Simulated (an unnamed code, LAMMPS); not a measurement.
# What went wrong? ionic liquid ethylpyridinium dicyanamide with Li salt at 400 K (98 atoms)

Program: the unnamed code. The cell: 38 C, 19 N, 40 H and 1 Li.

Input file input.yaml:

```yaml
crystal:
  lattice:
    - [10.51987, 0.0, 0.0]
    - [0.0, 10.51987, 0.0]
    - [0.0, 0.0, 10.51987]
  atoms:
    - { symbol: C, position: [0.48839, 0.26379, 0.21986] }
    - { symbol: C, position: [0.37818, 0.35509, 0.2124] }
    - { symbol: "N", position: [0.38375, 0.44096, 0.09784] }
    - { symbol: C, position: [0.38184, 0.56902, 0.11361] }
    - { symbol: C, position: [0.40826, 0.64846, 0.00187] }
    - { symbol: C, position: [0.42295, 0.59087, 0.88945] }
    - { symbol: C, position: [0.42076, 0.45972, 0.87586] }
    - { symbol: C, position: [0.40165, 0.38195, 0.98436] }
    - { symbol: H, position: [0.46641, 0.18384, 0.16287] }
    - { symbol: H, position: [0.50005, 0.2414, 0.31755] }
    - { symbol: H, position: [0.57381, 0.31781, 0.19334] }
    - { symbol: H, position: [0.35458, 0.40962, 0.2977] }
    - { symbol: H, position: [0.29229, 0.30611, 0.19058] }
    - { symbol: H, position: [0.3646, 0.61059, 0.20648] }
    - { symbol: H, position: [0.40354, 0.75861, 0.00782] }
    - { symbol: H, position: [0.43215, 0.64934, 0.80526] }
    - { symbol: H, position: [0.43293, 0.40713, 0.78672] }
    - { symbol: H, position: [0.3916, 0.28562, 0.98559] }
    [... 74 atom lines left out ...]
    - { symbol: "N", position: [0.69453, 0.40923, 0.66796] }
    - { symbol: C, position: [0.65467, 0.44816, 0.5724] }
    - { symbol: "N", position: [0.60137, 0.48734, 0.44811] }
    - { symbol: C, position: [0.50664, 0.58383, 0.47645] }
    - { symbol: "N", position: [0.43886, 0.66458, 0.50154] }
    - { symbol: Li, position: [0.84165, 0.37094, 0.78765] }
kpoints:
  mp_grid: { grid: [2, 1, 1] }
hamiltonian:
  xc: hse06
  dispersion: d4
scf:
  occupations: { method: fixed }
  eigensolver: { kind: { support_functions: { accuracy: low } } }
  max_iter: 75
output:
  forces: true
```

Run with:

```
dft run input.yaml --threads 4 --pin off --max-ram 8192MiB --backend cpu --events-out ev --progress --plain --runs-dir out
```

The program printed:

```text
Error: scf.eigensolver.kind.support_functions with hamiltonian.xc: <hybrid> without kpoints.mp_grid.grid: [1, 1, 1] (or any other sampling of one point, a kspacing among them) — on support functions exact exchange is summed at the zone centre alone; use one point without a shift, or scf.eigensolver.kind: auto
```

Run time: 0.03 s. Hardware: 4 threads of Intel Xeon Platinum 8488C (Sapphire Rapids), shared host; peak memory 0.045 GiB.

What is at fault here, and what would mend it?

A hybrid on a k-mesh with support functions: hamiltonian.xc = "hse06", kpoints.mp_grid.grid = [2, 1, 1] and support_functions.accuracy = "low".

The fix is to run the hybrid at Γ alone.

The program refused it before any cycle.

[Logs are printed without paths, hosts, clocks, repeated set-up lines and the standing remarks that a program may print on its own settings, such as how far it seeks lower states.]

[Hosts, paths, dates, database ids (printed as entryN), source tags and the programs' standing remarks are cut or masked in the printed files.]
